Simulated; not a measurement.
# Quasiparticle gap of GaS (GaSe type monolayer)

How far does one-shot GW move the PBE gap of GaS (GaSe type monolayer)?

Calculated with an electronic-structure code; PBE, then G0W0 on it, plane waves, PAW.

## (1) The starting structure

The cell holds 4 atoms: 2 Ga and 2 S. Its edges and angles: a = 3.592 Å, b = 3.592 Å, c = 32.500 Å, α = 90.0°, β = 90.0°, γ = 120.0°. Vacuum lies along c.

The structure was relaxed with PBE-D3(BJ). The runs that relaxed it are not among those shown. The Coulomb interaction is cut off across the vacuum.

## (2) The PBE band structure

Levels along a band path, at the cheap level, show where the edges lie and whether the meshes to come will hold them.

This step: DFT, PBE, plane waves, PAW; PAW set soft_1.

input.yaml reads:

```yaml
crystal:
  lattice:
    - [3.5920974982, 0.0, 0.0]
    - [-1.7960487491, 3.1108476863, 0.0]
    - [0.0, 0.0, 32.5]
  atoms:
    - { symbol: Ga, position: [0.3333333333, 0.6666666667, 0.5377027819] }
    - { symbol: Ga, position: [0.3333333333, 0.6666666667, 0.4622972181] }
    - { symbol: S, position: [0.6666666667, 0.3333333333, 0.571334779] }
    - { symbol: S, position: [0.6666666667, 0.3333333333, 0.428665221] }
  periodic: [true, true, false]
kpoints:
  mp_grid: { grid: [6, 6, 1] }
  band_path:
    path:
      - [0, 0, 0]
      - [0.5, 0, 0]
      - [0.3333333333333, 0.3333333333333, 0]
      - [0, 0, 0]
    npoints: 10
hamiltonian:
  xc: pbe
  pseudopotentials: { kind: paw, paw: { folder: soft_1 } }
scf:
  occupations: { method: fermi_dirac, width: 0.02 }
  n_extra_bands: 5
output:
  eigenvalues: true
  write_density: true
  write_potential: true
  elf: true
  volumetric_format: npy
```

Run with:

```bash
> dft run input.yaml --threads 3 --pin off --max-ram 92160MiB --backend cuda --events-out ev --progress --plain --runs-dir out --devices 1 --max-vram 13GiB
```

Numbers of over 12 decimals in the logs are rounded to 6 here.

Output:

```text
scf.n_extra_bands = 5 over 19 filled bands (N_el = 38.0): the run solves 24 bands
GPUs: using 1 of 1 available (devices: 1).
Engine: dft, x86_64-unknown-linux-gnu
Pseudopotentials: kind: paw
Pseudopotential: Ga, paw, valence charge 13, recommended cutoff 420 eV (normal), soft_1/Ga.paw
Pseudopotential: S, paw, valence charge 6, recommended cutoff 420 eV (normal), soft_1/S.paw
Functional definition: PBE
  parameter kappa = 0.804
  parameter beta = 0.066725
  exchange = pbe_x(kappa = kappa, mu = beta*pi^2/3)
  correlation = pbe_c(beta = beta)
device memory: the entry about to start is reckoned to put 4.2 GiB on a device that reports 32.0 GiB free (of which the cap on the GPU budget leaves the run 13.0 GiB)
GPU FFT provider: cuFFT
GPU libraries: cuBLAS 13.8.2, cuFFT 12.4.0, cuSOLVER 12.3.4
Crystal: 4 atoms, lattice volume = 363.170 Å³
Basis set: ecut = 420 eV, 6985 PW (Γ)
Bands: 24, of which v1, the nominal top of the filled ones, is band 19 counted from 1 (18 counted from 0)
Symmetry: 12 space group operations
Space group: P-6m2 (ITA 187), of the structure as read, at distance tolerance 7.1e-5 Å
k-points: 7 of 36 (time reversal used)
Non-local potential: Ga, projectors of the file, l = 0: 2, l = 1: 2, l = 2: 3, l = 3: 1
Non-local potential: S, projectors of the file, l = 0: 2, l = 1: 2, l = 2: 1
PAW form: soft (Blöchl's): semilocal exchange-correlation on the pseudo side does not see the compensation charge
PAW one-centre angular grid: Ga, 590 points (default); XC on 64 Gauss nodes
PAW one-centre angular grid: S, 110 points (default); XC on 64 Gauss nodes
Initial density: superposition of atomic densities (neutral atoms: chi_scale 0, normalization atom)
Initial wavefunctions: pseudopotential atomic-orbital guess
GPU buffer pool allocated for 140625 grid points (all kernels)
GPU transforms: local potential and band sums: pruned to the plane-wave sphere, on 25×25×225
Functional: x = pbe(κ = 0.804, μ = 0.219515), c = pbe(β = 0.066725)
SCF iter   1: F=—  HF=-9373.233940 eV  |F-HF|=—  |Δ(HF+E_count)|=         —  Δρ=2.16e-2  dr2=1.95e0  ethr=3.10e-3  ⟨swp⟩=14.6  Hψ=1296  notcnv=0
preconditioner: auto → Resta (q_TF=auto, 1.873 Å⁻¹)  ε∞=1.7  [insulator: Δε(μ)=2.711 eV  Ē_g=14.086 eV  σ=0.020 eV  W_gap=1.00  n_scr=18 (ndim 8)  ℏωp=12.0 eV  f_vac=0.736  D(μ)=0.00/eV (n_scr^D=0)  ε∞_Penn≈1.7  vacuum switching on, ρ_ref=1.4e-2 e/Å³]
SCF iter   2: F=—  HF=-9372.839605 eV  |F-HF|=—  |Δ(HF+E_count)|=   3.94e-1  Δρ=1.13e-2  dr2=4.68e-1  ethr=3.10e-3  ⟨swp⟩=5.0  Hψ=492  notcnv=0  defer=7
SCF iter   3: F=—  HF=-9372.806186 eV  |F-HF|=—  |Δ(HF+E_count)|=   3.34e-2  Δρ=5.22e-3  dr2=1.43e-1  ethr=1.23e-3  ⟨swp⟩=4.6  Hψ=383  notcnv=0  defer=7
SCF iter   4: F=—  HF=-9372.787383 eV  |F-HF|=—  |Δ(HF+E_count)|=   1.88e-2  Δρ=1.66e-3  dr2=5.60e-3  ethr=3.77e-4  ⟨swp⟩=4.9  Hψ=453  notcnv=0  defer=7
SCF iter   5: F=—  HF=-9372.788441 eV  |F-HF|=—  |Δ(HF+E_count)|=   1.06e-3  Δρ=1.80e-4  dr2=9.76e-5  ethr=1.47e-5  ⟨swp⟩=2.9  Hψ=295  notcnv=0  defer=7
SCF iter   6: F=—  HF=-9372.788600 eV  |F-HF|=—  |Δ(HF+E_count)|=   1.59e-4  Δρ=4.24e-5  dr2=8.26e-6  ethr=2.57e-7  ⟨swp⟩=3.6  Hψ=417  notcnv=0  defer=7
SCF iter   7: F=—  HF=-9372.788601 eV  |F-HF|=—  |Δ(HF+E_count)|=   1.64e-6  Δρ=1.65e-5  dr2=1.23e-6  ethr=2.17e-8  ⟨swp⟩=2.3  Hψ=331  notcnv=0  defer=7
SCF iter   8: F=—  HF=-9372.788601 eV  |F-HF|=—  |Δ(HF+E_count)|=   6.01e-7  Δρ=5.83e-6  dr2=1.41e-7  ethr=3.24e-9  ⟨swp⟩=3.0  Hψ=334  notcnv=0  defer=7
SCF iter   9: F=-9372.788601 eV  HF=-9372.788601 eV  |F-HF|=1.13e-9  |Δ(HF+E_count)|=   5.20e-9  Δρ=8.87e-7  dr2=3.79e-9  ethr=2.63e-10  ⟨swp⟩=13.0  Hψ=710  notcnv=0
SCF 1 converged in 9 iterations: F = -9372.788601 eV  dr2 = 3.79e-9
  greatest PAW one-centre occupation: 0.995 electrons in one spin orbital (limit 2), on the Ga atom at site 0 (counted from 0), in its partial waves of l = 2
device memory: the entry about to start is reckoned to put 2.7 GiB on a device that reports 32.2 GiB free (of which the cap on the GPU budget leaves the run 13.0 GiB)
NSCF: frozen V_eff on 31 k-points, pencils in batches of 32, up to order 108
WARN: The output density's exchange-correlation potential varies sharply where the density is thin. Do not read a vacuum level from v_tot or v_xc, or from such a field of the output density. On a cell that repeats whose density bears no net charge and no dipole along the vacuum's axis use v_es (v_loc + v_h of the components); under efield.dipole_correction with no amplitude use v_es + v_field, which holds any externa [...]
SCF converged after 9 iterations
Free energy (F): -9372.788601 eV
Harris-Foulkes:  -9372.788601 eV  (|F-HF|=1.13e-9)
Internal energy: -9372.788601 eV  (E = F + TS)
E sigma→0 (E₀):  -9372.788601 eV
Fermi energy:    -4.990873 eV
--- Per-component energies (eV) ---
  E_band       = -608.844812
  E_kinetic    = 433.624555
  E_local      = -75212.089143  (includes V_loc(G=0)·N_el)
  E_nonlocal   = -116.758437
  E_hartree    = 37698.057437
  E_xc         = -303.634562
  E_vxc        = -276.184087  (∫ρ·V_xc dr)
  E_paw        = -5200.231877  (= ΣΔE_a)
  E_vpaw       = -833.547099  (= ΣTr[D̂ρ^β])
  E_aug_tail   = -0.000421  (compensation charges beyond the density's cutoff)
  E_ewald      = 33328.243846
  E_smearing   = -0.000000  (= −TS)
  E_closure    = -0.000000  (closes the sum)
  Σ components = -9372.788601   (vs F -9372.788601, Δ=0.00e0)
--- Band table (eV; the first three rows and the last of 7) ---
  k-point 0: bands = [... 15 lower, -7.0773, -6.9806, -6.9806, -6.3740, -3.6623, -2.5921, -0.8716, -0.8716, ... 1 higher]
  k-point 1: bands = [... 15 lower, -8.2756, -7.4702, -7.3312, -6.2696, -2.7170, -2.3529, -0.9713 (-0.9713°), -0.4820, ... 1 higher]
  k-point 2: bands = [... 15 lower, -8.3850, -8.1038, -7.9081, -6.6959, -3.4972, -3.0323, -1.0840, -0.9931, ... 1 higher]
  k-point 6: bands = [... 15 lower, -9.9852, -8.4438, -7.8153, -7.6162, -3.5185, -2.3744, -1.2709, -0.4667, ... 1 higher]
  ° read free of the cell's end (the report's vacuum.weakly_bound_levels)
```

The job ended after 6.7 s (1 × NVIDIA H100 80GB HBM3 (shared by 6 runs) with 3 threads of AMD EPYC 7R13 (Zen 3), shared host; peak memory 1 GiB).

Numbers from this step:

| Property | Result |
| --- | --- |
| filled bands | 19 |
| gap | 2.538 eV |
| valence top at | k = (0.100, 0.100, 0.000) |
| conduction bottom at | M |
| least direct gap | 2.712 eV |
| cell height | 32.5 Å |
| thickness between outer atoms | 4.637 Å |
| ionisation potential (top face) | 6.264 eV |
| electron affinity (top face) | 3.726 eV |

The gap is indirect, with the least direct gap 0.17 eV higher.

The electronic bands at the labelled points (eV, zero at the top of the highest nominally filled band):

```csv
point,band 16,band 17,band 18,band 19,band 20,band 21,band 22,band 23
Γ,-0.81,-0.72,-0.72,-0.11,2.60,3.67,5.39,5.39
halfway,-2.28,-1.54,-1.37,-0.10,3.22,3.56,5.58,5.58
M,-2.11,-1.89,-1.82,-1.20,2.54,2.79,4.64,4.86
halfway,-2.93,-2.46,-1.66,-1.19,2.99,3.51,5.10,5.50
K,-3.72,-2.18,-1.55,-1.35,2.75,3.89,4.99,5.80
halfway,-2.23,-2.17,-1.96,-0.16,3.75,4.00,5.00,6.05
Γ,-0.81,-0.72,-0.72,-0.11,2.60,3.67,5.39,5.39
```

Electrostatic potential energy in the ca plane at fractional y = 0.333, with atoms of S within 0.2 Å of it. With pseudopotentials it is smooth inside the atoms' cores, unlike the true potential.

Values in eV, 5 rows by 16 columns, each cell a mean:
```
  0   0   0   0   0   0  -3 -25 -12  -3  -3 -12 -25  -3   0   0
  0   0   0   0   0   0  -7 -41 -23  -2  -2 -23 -41  -7   0   0
  0   0   0   0   0   0  -3 -27 -12  -3  -3 -12 -27  -3   0   0
  0   0   0   0   0   0  -1  -4  -9  -6  -6  -9  -4  -1   0   0
  0   0   0   0   0   0  -1  -4  -9  -6  -6  -9  -4  -1   0   0
```
Columns run along c (16.0 Å, from fractional 0.20 to 0.69 of the cell; values clipped at the 3rd and 97th percentile), rows up along a (3.6 Å). Atoms in or near the plane, at fractional coordinates: S at (0.57, 0.67), S at (0.43, 0.67).

Valence density in the ca plane at fractional y = 0.333, with atoms of S within 0.2 Å of it. It is the smooth field of the valence electrons, not physical close to the nuclei.

Ten even steps from '0' (0.0 e/Å³) to '9' (1.1 e/Å³), each cell a mean:
```
00000000000000000013565311000113565310000000
00000000000000000137999520000025999731000000
00000000000000000159539620000026935951000000
00000000000000000149869520000025968941000000
00000000000000000025897410000014798520000000
00000000000000000001333211000112333100000000
00000000000000000000111211101112111000000000
00000000000000000000011221111122110000000000
00000000000000000001122211000112221100000000
```
Columns run along c (16.0 Å, from fractional 0.20 to 0.69 of the cell), rows up along a (3.6 Å). Atoms in or near the plane, at fractional coordinates: S at (0.57, 0.67), S at (0.43, 0.67).

## (3) The quasiparticle correction

G0W0 replaces the xc potential by the self-energy, built once from these orbitals. Only a window of levels is corrected, while the sums run over the empty bands that the input names. This step takes PAW set soft_1 files.

This step: G0W0 on PBE, plane waves, PAW; PAW set soft_1.

input.yaml, the sections that differ from step 2:

```yaml
kpoints:
  mp_grid: { grid: [6, 6, 1] }
scf:
  occupations: { method: fixed }
  convergence: { dr2_threshold: 1.0e-10 }
gw:
  n_empty_bands: 482
  ecut_chi: 70.0
  qp_bands: [v2, c2]
  qp_kpoints: band_edges
  screening: { model: contour_deformation }
# crystal, hamiltonian: as in step 2
# output: removed
```

Output:

```text
GPUs: using 1 of 1 available (devices: 1).
[...]
GPU FFT provider: cuFFT
GPU libraries: cuBLAS 13.8.2, cuFFT 12.4.0, cuSOLVER 12.3.4
Crystal: 4 atoms, lattice volume = 363.170 Å³
Basis set: ecut = 420 eV, 6985 PW (Γ)
Bands: 23, of which v1, the nominal top of the filled ones, is band 19 counted from 1 (18 counted from 0)
Symmetry: 12 space group operations
[...]
k-points: 7 of 36 (time reversal used)
[...]
GPU buffer pool allocated for 140625 grid points (all kernels)
[...]
SCF iter   1: F=—  HF=-9373.234407 eV  |F-HF|=—  |Δ(HF+E_count)|=         —  Δρ=2.13e-2  dr2=1.88e0  ethr=3.10e-3  ⟨swp⟩=7.1  Hψ=853  notcnv=0  defer=14
[...]
SCF iter  11: F=-9372.788601 eV  HF=-9372.788601 eV  |F-HF|=2.55e-11  |Δ(HF+E_count)|=  8.37e-11  Δρ=2.37e-8  dr2=2.01e-12  ethr=1.00e-12  ⟨swp⟩=14.3  Hψ=1069  notcnv=0
SCF 1 converged in 11 iterations: F = -9372.788601 eV  dr2 = 2.01e-12
[...]
NSCF: frozen V_eff on 7 k-points
the band table was solved once the SCF had ended and its energy, with any forces and stress, was formed, with the checks that follow a solve (1111 applications of the Hamiltonian). They found nothing against the state; the energy, forces and stress were not computed again (output.eigenvalues in the input reference)
[...]
G₀W₀ screening: q 1/7
[... further progress lines ...]
SCF converged after 11 iterations
Free energy (F): -9372.788601 eV
[...]
Internal energy: -9372.788601 eV  (E = F + TS)
E sigma→0 (E₀):  -9372.788601 eV
Fermi energy:    -6.269592 eV
[...]
--- Band table (eV; the first three rows and the last of 7) ---
  k-point 0: bands = [... 15 lower, -7.0773, -6.9806, -6.9806, -6.3740, -3.6622, -2.5921, -0.8715, -0.8715]
  k-point 1: bands = [... 15 lower, -8.2756, -7.4702, -7.3312, -6.2696, -2.7170, -2.3529, -0.9713, -0.4820]
  k-point 2: bands = [... 15 lower, -8.3850, -8.1038, -7.9081, -6.6959, -3.4972, -3.0323, -1.0840, -0.9931]
  k-point 6: bands = [... 15 lower, -9.9852, -8.4438, -7.8153, -7.6162, -3.5185, -2.3744, -1.2709, -0.4667]
--- G₀W₀: contour deformation, 6 samples at zero and on the imaginary axis and 2 off it, 36 q-points, 482 empty bands' worth ---
  eigenvalues of the whole cell's RPA ε∞ on this k-mesh (on a slab, of 1 + 4πα/V) = 1.1882, 2.3940, 2.3940; static W/v taken at q = 0 is 0.586671
  gw.qp_kpoints: band_edges: 7 of 7 stored k-points solved, in 1 pass; an edge of the gap read off the rows below is read off those points alone
    ik  band        ε_KS         Σx   Σc(E_QP)       V_xc       Z   E_QP_lin       E_QP  E_QP is
     0    18     -6.9806   -19.1791     1.9859   -16.5116  0.7538    -7.6702    -7.6621  root
     0    19     -6.3740   -16.3614     1.5625   -14.0154  0.7605    -7.1682    -7.1573  root
     0    20     -3.6622   -10.0095    -3.4082   -14.2950  0.7861    -2.7739    -2.7850  root
     0    21     -2.5921    -8.6766    -3.7778   -13.3112  0.7867    -1.7230    -1.7353  root
     1    18     -7.3312   -18.9467     2.0743   -16.1585  0.7512    -8.0545    -8.0450  root
     1    19     -6.2696   -16.6264     1.5504   -14.3094  0.7612    -7.0462    -7.0362  root
     1    20     -2.7170   -10.4513    -3.6167   -15.0434  0.7738    -1.7249    -1.7416  root
     1    21     -2.3529    -7.6679    -3.7642   -12.1953  0.7831    -1.5790    -1.5897  root
     2    18     -7.9081   -18.6817     2.2527   -15.6685  0.7457    -8.6807    -8.6685  root
     2    19     -6.6959   -16.6866     1.5936   -14.3209  0.7590    -7.4786    -7.4679  root
     2    20     -3.4972    -7.6769    -3.3532   -11.6158  0.7895    -2.9063    -2.9115  root
     2    21     -3.0323    -9.6892    -3.5813   -14.2155  0.7787    -2.0726    -2.0874  root
     3    18     -8.0846   -17.8242     2.5932   -14.4371  0.7250    -8.8977    -8.8785  root
     3    19     -7.4623   -15.9657     1.6909   -13.4417  0.7557    -8.3099    -8.2953  root
     3    20     -3.7257    -8.2926    -3.2154   -12.0512  0.7873    -3.1782    -3.1825  root
     3    21     -3.4738    -9.5485    -3.4348   -13.8944  0.7831    -2.5500    -2.5626  root
     4    18     -8.2212   -18.2946     2.2752   -15.2404  0.7425    -9.0142    -9.0001  root
     4    19     -6.4234   -16.8741     1.5777   -14.5378  0.7601    -7.1919    -7.1821  root
     4    20     -2.5130    -8.1367    -3.5348   -12.3351  0.7785    -1.8414    -1.8495  root
     4    21     -2.2593   -10.8367    -3.8013   -15.7147  0.7639    -1.1583    -1.1826  root
     5    18     -8.0072   -17.9042     2.5879   -14.5094  0.7267    -8.8332    -8.8141  root
     5    19     -7.1730   -16.3821     1.6621   -13.9142  0.7576    -7.9913    -7.9787  root
     5    20     -3.1586    -8.2429    -3.2663   -12.0517  0.7817    -2.6114    -2.6160  root
     5    21     -2.6460   -10.0423    -3.6134   -14.6568  0.7735    -1.6271    -1.6450  root
     6    18     -7.8153   -18.0206     2.5519   -14.6713  0.7289    -8.6300    -8.6128  root
     6    19     -7.6162   -15.8810     1.6061   -13.4335  0.7616    -8.4714    -8.4575  root
     6    20     -3.5185    -7.3651    -3.2092   -11.0540  0.7874    -3.0353    -3.0387  root
     6    21     -2.3744   -10.0433    -3.7269   -14.7973  0.7717    -1.3274    -1.3474  root
```

It took 43 s on 1 × NVIDIA H100 80GB HBM3 (shared by 6 runs) with 3 threads; peak memory 1.9 GiB.

Numbers from this step:

```yaml
bands_summed: 501
plane_waves_in_the_screening_matrix: 519
q_points_in_the_mesh: 36
g0w0_gap_on_the_mesh: 3.854 eV
k_of_the_valence_top: 0, 0.1667, 0
k_of_the_conduction_bottom: 0, -0.5, 0
starting_gap_on_the_mesh: 2.544 eV
z_at_the_valence_top: 0.7612
z_at_the_conduction_bottom: 0.7873
least_direct_g0w0_gap_on_the_computed_points: 4.372 eV
```

The gap on the mesh goes from 2.54 eV to 3.85 eV, a correction of +1.31 eV. Between the two edge states, bare exchange in place of the xc potential would open the gap by 6.08 eV, and correlation takes back 4.77 eV.

Limits: finite bands, cutoff and mesh; coarse mesh for a sheet; no spin-orbit coupling. v1 is the top filled band, c1 the lowest empty one. Levels before and after the correction, in eV, zero at the valence-band top of each column:

```csv
,conduction bottom,valence top
Kohn-Sham,2.54,0.00
G0W0,3.85,0.00
```

```csv
,level,occupation,energy (eV)
Kohn-Sham,(0 0.167 0) v2,2,-1.062
Kohn-Sham,(0 0.167 0) v1,2,0.000
Kohn-Sham,(0 0.167 0) c1,0,3.553
Kohn-Sham,(0 0.167 0) c2,0,3.917
Kohn-Sham,(0 -0.5 0) v2,2,-1.815
Kohn-Sham,(0 -0.5 0) v1,2,-1.193
Kohn-Sham,(0 -0.5 0) c1,0,2.544
Kohn-Sham,(0 -0.5 0) c2,0,2.796
G0W0,(0 0.167 0) v2,2,-1.009
G0W0,(0 0.167 0) v1,2,0.000
G0W0,(0 0.167 0) c1,0,5.295
G0W0,(0 0.167 0) c2,0,5.446
G0W0,(0 -0.5 0) v2,2,-1.842
G0W0,(0 -0.5 0) v1,2,-1.259
G0W0,(0 -0.5 0) c1,0,3.854
G0W0,(0 -0.5 0) c2,0,4.474
```

[end of part 1 of 2]

[Paths, hosts, dates, memory and timing lines, banners, echoed tables and standing remarks are left out of the program output.]

[Logs are printed without paths, hosts, clocks, repeated set-up lines and the standing remarks that a program may print on its own settings, such as how far it seeks lower states.]

[Runs of the session that timed out or met a known fault of the program may be left out.]

[Cells called generated may have been cut or substituted from an entry of the Crystallography Open Database or the Materials Project.]

[Hosts, paths, dates, database ids (printed as entryN), source tags and the programs' standing remarks are cut or masked in the printed files.]
